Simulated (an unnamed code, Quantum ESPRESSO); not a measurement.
# Computing U for Co in LiCoSe2 in the alpha-NaFeO2 structure, part 2 of 3

Wanted: U for Co in LiCoSe2 in the alpha-NaFeO2 structure without fitting to experiment.

functionals named at each step; plane waves, U on orthogonalised atomic orbitals unless named otherwise, collinear spin, no spin–orbit coupling.

So far. Step 5 (PBE, q = 0 alone, QE, GBRV): U on Co is 7.22 eV. All images of the site are shifted together here, so the value is not converged.

## 8. Reference state for the response, fixed occupations (PBE, q-mesh 2×2×2, QE, GBRV)

Level of this step: PBE with U on Co d by linear response, ortho-atomic projectors, GBRV potentials (Quantum ESPRESSO).

hp.x divides by the density of states at the Fermi energy when occupations are smeared, so a state with whole occupations is run again with fixed ones.

Contents of pw.in:

```
&control
  calculation = 'scf'
  prefix = 'pw'
  outdir = './tmp/'
  pseudo_dir = './pseudo/'
  verbosity = 'low'
/
&system
  ibrav = 0
  nat = 4
  ntyp = 3
  ecutwfc = 45
  ecutrho = 360
  nbnd = 26
  force_symmorphic = .true.
  occupations = 'fixed'
  tot_magnetization = 0
  nspin = 2
/
&electrons
  conv_thr = 1.0e-11
  electron_maxstep = 120
  mixing_beta = 0.3
  mixing_mode = 'plain'
  startingpot = 'file'
  startingwfc = 'file'
/
ATOMIC_SPECIES
  Co 58.9332 Co.upf
  Li 6.9400 Li.upf
  Se 78.9710 Se.upf
CELL_PARAMETERS angstrom
  1.85740286 1.07237204 5.93373614
  -1.85740286 1.07237204 5.93373614
  0.00000000 -2.14474409 5.93373614
ATOMIC_POSITIONS crystal
  Co 0.50000000 0.50000000 0.50000000
  Li 0.00000000 0.00000000 0.00000000
  Se 0.24467290 0.24467290 0.24467290
  Se 0.75532710 0.75532710 0.75532710
K_POINTS automatic
  6 6 6 0 0 0
HUBBARD {ortho-atomic}
U Co-3d 1e-08
```

Started as:

```sh
> OMP_NUM_THREADS=1 mpirun -n 8 pw.x -nk 8 -in pw.in > pw.out
```

Numbers of over 12 decimals in the logs are rounded to 6 here.

Output:

```text
[banner, memory and clock lines left out]
Program PWSCF v.7.5 starts
[...]
unit-cell volume          =     478.5504 (a.u.)^3
     number of atoms/cell      =            4
[...]
number of electrons       =        32.00 (up:  16.00, down:  16.00)
     number of Kohn-Sham states=           26
     kinetic-energy cutoff     =      45.0000  Ry
     charge density cutoff     =     360.0000  Ry
[...]
estimated scf accuracy    <          4.8E-13 Ry
     The total energy is the sum of the following terms:
     one-electron contribution =    -295.51677982 Ry
     hartree contribution      =     158.45449937 Ry
     xc contribution           =     -95.41200962 Ry
     ewald contribution        =    -167.83203528 Ry
     Hubbard energy            =       0.00000000 Ry
     total magnetization       =    -0.00 Bohr mag/cell
     absolute magnetization    =     0.00 Bohr mag/cell
     convergence has been achieved in   8 iterations
[key lines of the parts left out:]
!    total energy              =    -400.30632535 Ry
```

Read from the output:

```
magnetization  : 0 μB
final state    : non-magnetic
largest moment : 0 μB
```

The largest moment is 0.00 μB here against 1.61 μB in the state chosen above, so the response is measured on a state that differs from it.

## 9. PBE, q-mesh 2×2×2, QE, GBRV

A mesh of wavevectors stands for a supercell in which the shifted site is farther from its images. hp.x does this by perturbation theory on a saved ground state with a vanishing U.

Contents of hp.in:

```
&inputhp
  prefix = 'pw'
  outdir = './tmp/'
  nq1 = 2, nq2 = 2, nq3 = 2
  conv_thr_chi = 1.0e-06
  iverbosity = 2
/
```

Started as:

```sh
> OMP_NUM_THREADS=1 mpirun -n 8 hp.x -nk 8 -in hp.in > hp.out
```

Output:

```text
Program HP v.7.5 starts
[...]
Calculation of Hubbard parameters using the HP code based on DFPT
[...]
Exchange-correlation= PBE
[...]
unit-cell volume          =      478.5504 (a.u.)^3
     number of atoms/cell      =             4
[...]
Input Hubbard parameters (in eV):
[...]
The grid of q-points ( 2, 2, 2)  (  4 q-points ) :
[...]
Calculation for q #   1 = (   0.0000000   0.0000000   0.0000000 )
[...]
G cutoff = 1296.3534  (  55117 G-vectors)     FFT grid: ( 75, 75, 75)
     G cutoff =  648.1767  (  19391 G-vectors)  smooth grid: ( 54, 54, 54)
[...]
Atomic wfc used for the projector on the Hubbard manifold are orthogonalized
[...]
atom #  1   q point #   1   iter #   1
      chi:   1  -0.5839419014
[...]
atom #  1   q point #   1   iter #   2
      chi:   1   1.2691449236   residue:    1.8530868250
[...]
atom #  1   q point #   1   iter #   3
      chi:   1  -0.1104480338   residue:    1.3795929574
[...]
chi:   1  -0.1175430902   residue:    0.0070950564
[...]
CONVERGENCE HAS BEEN REACHED
[...]
Calculation for q #   2 = (   0.0000000   0.9806064  -0.1772197 )
[...]
unit-cell volume          =     478.5504 (a.u.)^3
     number of atoms/cell      =            4
[...]
number of electrons       =        32.00 (up:  16.00, down:  16.00)
     number of Kohn-Sham states=           26
[...]
number of k points=   136
[...]
Number of occupied Hubbard levels =    7.7370
     Atomic wfc used for Hubbard projectors are orthogonalized
[...]
G cutoff = 1296.3534  (  55117 G-vectors)     FFT grid: ( 75, 75, 75)
     G cutoff =  648.1767  (  19391 G-vectors)  smooth grid: ( 54, 54, 54)
[...]
Atomic wfc used for the projector on the Hubbard manifold are orthogonalized
[...]
chi:   1  -0.9870856536
[...]
chi:   1  -0.1195816063   residue:    0.0000104164
[...]
chi:   1  -0.1195818279   residue:    0.0000002216
[...]
CONVERGENCE HAS BEEN REACHED
[...]
Calculation for q #   3 = (   0.8492301   0.4903032  -0.3544394 )
[...]
unit-cell volume          =     478.5504 (a.u.)^3
     number of atoms/cell      =            4
[...]
number of electrons       =        32.00 (up:  16.00, down:  16.00)
     number of Kohn-Sham states=           26
     kinetic-energy cutoff     =      45.0000  Ry
     charge density cutoff     =     360.0000  Ry
     Exchange-correlation= PBE
[...]
Hubbard projectors: ortho-atomic
     Hubbard parameters of DFT+U (Dudarev formulation) in eV:
[...]
atomic species   magnetization
[...]
12 Sym. Ops., with inversion, found
[...]
number of k points=   136
[...]
Number of occupied Hubbard levels =    7.7370
     Atomic wfc used for Hubbard projectors are orthogonalized
[...]
G cutoff = 1296.3534  (  55117 G-vectors)     FFT grid: ( 75, 75, 75)
     G cutoff =  648.1767  (  19391 G-vectors)  smooth grid: ( 54, 54, 54)
[...]
Atomic wfc used for the projector on the Hubbard manifold are orthogonalized
[...]
atom #  1   q point #   3   iter #   1
      chi:   1  -0.9782582928
[...]
atom #  1   q point #   3   iter #   2
```

The run was stopped unfinished when the time set aside for it ran out, so what it printed is not taken as a result.

## 10. Reference state for the response (PBE, q-mesh 2×2×2, QE, PseudoDojo)

The response needs a tightly converged ground state with the Hubbard machinery on and a vanishing or chosen U.

The potential files are PseudoDojo's for PBE; pw.x takes the functional from them. The tables below number the atoms in the order of the source structure, while pw.in lists the atoms with a U first.

Changes to pw.in since step 8:

```diff
@@ -11,9 +11,11 @@
   ntyp = 3
-  ecutwfc = 45
-  ecutrho = 360
-  nbnd = 26
+  ecutwfc = 84.0001
+  ecutrho = 336
+  nbnd = 37
   force_symmorphic = .true.
-  occupations = 'fixed'
-  tot_magnetization = 0
+  occupations = 'smearing'
+  smearing = 'fd'
+  degauss = 0.00367493
   nspin = 2
+  starting_magnetization(1) = 0.1059
 /
@@ -24,4 +26,2 @@
   mixing_mode = 'plain'
-  startingpot = 'file'
-  startingwfc = 'file'
 /
```

Started as:

```sh
> OMP_NUM_THREADS=1 mpirun -n 8 pw.x -nk 8 -in pw.in > pw.out
```

Output:

```text
Program PWSCF v.7.5 starts
[...]
Message from routine set_cutoff:
     ecutrho < 4*ecutwfc, are you sure?
[...]
unit-cell volume          =     478.5504 (a.u.)^3
     number of atoms/cell      =            4
[...]
number of electrons       =        52.00
     number of Kohn-Sham states=           37
     kinetic-energy cutoff     =      84.0001  Ry
     charge density cutoff     =     336.0000  Ry
[...]
total energy              =    -805.55816253 Ry
     estimated scf accuracy    <       0.00146420 Ry
     total magnetization       =     0.25 Bohr mag/cell
     absolute magnetization    =     0.58 Bohr mag/cell
     iteration # 52     ecut=    84.00 Ry     beta= 0.30
[...]
total energy              =    -805.55931970 Ry
     estimated scf accuracy    <       0.00142657 Ry
     total magnetization       =     0.11 Bohr mag/cell
     absolute magnetization    =     0.40 Bohr mag/cell
     iteration # 53     ecut=    84.00 Ry     beta= 0.30
```

The run was stopped unfinished when the time set aside for it ran out, so what it printed is not taken as a result.

## 11. PBE, q-mesh 2×2×2, PseudoDojo in the unnamed code

The unnamed code repeats the response with the same kind of projectors, on PseudoDojo potentials.

Contents of input.yaml:

```yaml
crystal:
  lattice:
    - [1.857402862, 1.072372043, 5.933736141]
    - [-1.857402862, 1.072372043, 5.933736141]
    - [0.0, -2.144744085, 5.933736141]
  atoms:
    - { symbol: Li, position: [0.0, 0.0, 0.0] }
    - { symbol: Co, position: [0.5, 0.5, 0.5], spin: 1.8 }
    - { symbol: Se, position: [0.244672897, 0.244672897, 0.244672897] }
    - { symbol: Se, position: [0.755327103, 0.755327103, 0.755327103] }
magnetization:
  spin_polarized: true
kpoints:
  mp_grid: { grid: [6, 6, 6] }
hamiltonian:
  xc: pbe
  hubbard:
    sites: [{ species: Co, l: d, u_eff: linear-response }]
    projectors: ortho-atomic
    lr: { qmesh: [2, 2, 2] }
  pseudopotentials: { kind: nc, accuracy: standard }
scf:
  occupations: { method: fermi_dirac, width: 0.05 }
output:
  eigenvalues: true
basis:
  ecutwfc: 1142.88
```

Started as:

```sh
> dft run input.yaml --threads 8 --pin off --max-ram 14336MiB --backend cpu --events-out ev --progress --plain --runs-dir out
```

Output:

```text
Warning: basis.ecutwfc = 1142.88 eV is below the records' recommended 1306.14654 eV, and the density's cutoff is lower with it unless basis.ecutrho_ratio is high enough to keep the records' density cutoff: compare with a run at a higher cutoff
basis.fft_grid_basis auto: the FFT boxes are laid along the combinations [[1, 0, -1], [0, 1, -1], [0, 0, 1]] of the cell's own vectors, 3.715, 3.715 and 6.309 Å long. The dense box has 45×45×72 points. Along the cell's own vectors, as sized, it would have 72×72×72, 2.56 times as many. Of the 12 symmetry operations that the crystal satisfies within crystal.symmetry.tolerance (time reversal apart; of a slab, those that [...]
Engine: dft, aarch64-unknown-linux-gnu
Pseudopotentials: kind: nc
Pseudopotential: Li, nc, valence charge 3, recommended cutoff 1006.821291 eV (normal), Li.nc.paw (PseudoDojo's, or run here from an input of PseudoDojo's; its table is named by hamiltonian.pseudopotentials.accuracy)
Pseudopotential: Co, nc, valence charge 17, recommended cutoff 1306.14654 eV (normal), Co.nc.paw (PseudoDojo's, or run here from an input of PseudoDojo's; its table is named by hamiltonian.pseudopotentials.accuracy)
Pseudopotential: Se, nc, valence charge 16, recommended cutoff 1170.089609 eV (normal), Se.nc.paw (PseudoDojo's, or run here from an input of PseudoDojo's; its table is named by hamiltonian.pseudopotentials.accuracy)
Functional definition: PBE
  parameter kappa = 0.804
  parameter beta = 0.066725
  exchange = pbe_x(kappa = kappa, mu = beta*pi^2/3)
  correlation = pbe_c(beta = beta)
[...]
SCF 2 converged in 16 iterations: F = -10957.245449 eV  dr2 = 1.55e-8
SCF converged after 16 iterations
Magnetization: 0.2346 μB (26.1173 up, 25.8827 down)
Absolute magnetization: 2.8602 μB (∫|ρ↑−ρ↓|)
Spin contamination: 1.1509 ħ² per cell (⟨S²⟩ above its minimum at these occupations)
Per-site moments (μB) at R_I (Å): [(-0.034809, 1.098431), (1.519471, 1.053948), (-0.420755, 1.053948), (-0.420755, 1.053948)]
Free energy (F): -10957.245449 eV
Harris-Foulkes:  -10957.245449 eV  (|F-HF|=6.97e-10)
Internal energy: -10957.226663 eV  (E = F + TS)
E sigma→0 (E₀):  -10957.236056 eV
Entropy (-TS):   -0.018786 eV (-4.697 meV/atom)
Fermi energy:    8.826132 eV
--- Per-component energies (eV) ---
  E_band       = -1188.081022
  E_kinetic    = 6271.428535
  E_local      = -9614.812387  (includes V_loc(G=0)·N_el)
  E_nonlocal   = -3537.517208
  E_hartree    = 3638.026079
  E_xc         = -2128.679788
  E_vxc        = -1559.211066  (∫ρ·V_xc dr)
  E_hubbard    = 1.616542  (on-site DFT+U / exact-exchange correction)
  E_vhub       = -24.020282  (the Hubbard potential's part of the band-sum identity)
  E_ewald      = -5587.288435
  E_smearing   = -0.018786  (= −TS)
  E_closure    = 0.000000  (closes the sum)
  Σ components = -10957.245449   (vs F -10957.245449, Δ=0.00e0)
--- Band table (eV; the first three rows and the last of 64) ---
  k-point 0 ↑: bands = [... 22 lower, 6.4057, 9.4142, 9.4142, 9.6250, 10.0811, 10.0811, 13.7357, 13.7481, ... 3 higher]
  k-point 1 ↑: bands = [... 22 lower, 6.3584, 8.0796, 8.6819, 9.0792, 9.6520, 9.7742, 14.4999, 15.0556, ... 3 higher]
  k-point 2 ↑: bands = [... 22 lower, 6.2342, 6.5365, 7.3557, 8.2769, 9.2212, 9.4562, 13.8947, 15.5529, ... 3 higher]
  k-point 31 ↓: bands = [... 22 lower, 8.3981, 8.3981, 8.7363, 8.7363, 14.0623, 14.0623, 14.4700, 14.4969, ... 3 higher]
Occupation matrices written to <dir>
```

Run time: 1.9 min. Hardware: 8 threads; peak memory 2.5 GiB; 15 min of CPU time.

Site by site:

```csv
site,electrons,χ₀ (1/eV),χ (1/eV),U (eV)
Co2,7.809,-1.055,-0.1261,6.96
```

For Co2 the on-site elements alone give 1/χ₀ − 1/χ = 6.98 eV, the inverses of the full matrices 6.94 eV, and the program reports 6.96 eV, after an interpolation towards a dense mesh that it makes on unshifted meshes and on single cells of several shells. The state, moments and gap printed next belong to the closing SCF at this U.

This step gave:

```
magnetization  : 0.235 μB
final state    : ferromagnetic
largest moment : 1.519 μB
```

U on Co is 6.96 eV. No earlier run differs from this one in a single respect, so no shift is read off.

The run lost its typed moments on the way, so U belongs to another state than the closing one.

The run warns that the state on which the response was measured is in doubt.

## 12. Reference state for the response (PBE, q-mesh 2×2×2, atomic projectors, QE, GBRV)

The response needs a tightly converged ground state with the Hubbard machinery on and a vanishing or chosen U.

The potential files are GBRV's for PBE; pw.x takes the functional from them. The tables below number the atoms in the order of the source structure, while pw.in lists the atoms with a U first.

Changes to pw.in since step 10:

```diff
@@ -11,5 +11,5 @@
   ntyp = 3
-  ecutwfc = 84.0001
-  ecutrho = 336
-  nbnd = 37
+  ecutwfc = 45
+  ecutrho = 360
+  nbnd = 26
   force_symmorphic = .true.
@@ -42,3 +42,3 @@
   6 6 6 0 0 0
-HUBBARD {ortho-atomic}
+HUBBARD {atomic}
 U Co-3d 1e-08
```

Started as:

```sh
> OMP_NUM_THREADS=1 mpirun -n 8 pw.x -nk 8 -in pw.in > pw.out
```

Output:

```text
[banner, memory and clock lines left out]
Program PWSCF v.7.5 starts
[...]
unit-cell volume          =     478.5504 (a.u.)^3
     number of atoms/cell      =            4
[...]
number of electrons       =        32.00
     number of Kohn-Sham states=           26
     kinetic-energy cutoff     =      45.0000  Ry
     charge density cutoff     =     360.0000  Ry
[...]
The total energy is F=E-TS. E is the sum of the following terms:
     one-electron contribution =    -295.51826883 Ry
     hartree contribution      =     158.45601742 Ry
     xc contribution           =     -95.41186235 Ry
     ewald contribution        =    -167.83203528 Ry
     Hubbard energy            =       0.00000000 Ry
     total magnetization       =     0.00 Bohr mag/cell
     absolute magnetization    =     0.00 Bohr mag/cell
     convergence has been achieved in  24 iterations
[key lines of the parts left out:]
!    total energy              =    -400.30637107 Ry
the Fermi energy is     7.4215 ev
```

This step gave:

- magnetization: 0 μB
- final state: non-magnetic
- largest moment: 0 μB

The largest moment is 0.00 μB here against 1.61 μB in the state chosen above, so the response is measured on a state that differs from it.

## 13. Reference state for the response, fixed occupations (PBE, q-mesh 2×2×2, atomic projectors, QE, GBRV)

hp.x divides by the density of states at the Fermi energy when occupations are smeared, so a state with whole occupations is run again with fixed ones.

Changes to pw.in since step 12:

```diff
@@ -15,7 +15,5 @@
   force_symmorphic = .true.
-  occupations = 'smearing'
-  smearing = 'fd'
-  degauss = 0.00367493
+  occupations = 'fixed'
+  tot_magnetization = 0
   nspin = 2
-  starting_magnetization(1) = 0.1059
 /
@@ -26,2 +24,4 @@
   mixing_mode = 'plain'
+  startingpot = 'file'
+  startingwfc = 'file'
 /
```

Output:

```text
[banner, memory and clock lines left out]
Program PWSCF v.7.5 starts
[...]
unit-cell volume          =     478.5504 (a.u.)^3
     number of atoms/cell      =            4
[...]
number of electrons       =        32.00 (up:  16.00, down:  16.00)
     number of Kohn-Sham states=           26
     kinetic-energy cutoff     =      45.0000  Ry
     charge density cutoff     =     360.0000  Ry
[...]
estimated scf accuracy    <          4.7E-13 Ry
     The total energy is the sum of the following terms:
     one-electron contribution =    -295.51677959 Ry
     hartree contribution      =     158.45449911 Ry
     xc contribution           =     -95.41200960 Ry
     ewald contribution        =    -167.83203528 Ry
     Hubbard energy            =       0.00000000 Ry
     total magnetization       =    -0.00 Bohr mag/cell
     absolute magnetization    =     0.00 Bohr mag/cell
     convergence has been achieved in   8 iterations
[key lines of the parts left out:]
!    total energy              =    -400.30632535 Ry
```

Numbers from this step:

* magnetization: 0 μB
* final state: non-magnetic
* largest moment: 0 μB

The largest moment is 0.00 μB here against 1.61 μB in the state chosen above, so the response is measured on a state that differs from it.

(Part 2 of 3 ends here.)

[Logs and program files are shortened in this print: banners, set-up blocks, solver, clock and traceback lines can be left out without a mark of their own.]

[Logs are printed without paths, hosts, clocks, repeated set-up lines and the standing remarks that a program may print on its own settings, such as how far it seeks lower states.]

[Hosts, paths, dates, database ids (printed as entryN), source tags and the programs' standing remarks are cut or masked in the printed files.]

[Where a cell is said to come from a database of computed structures, the database is the Materials Project.]
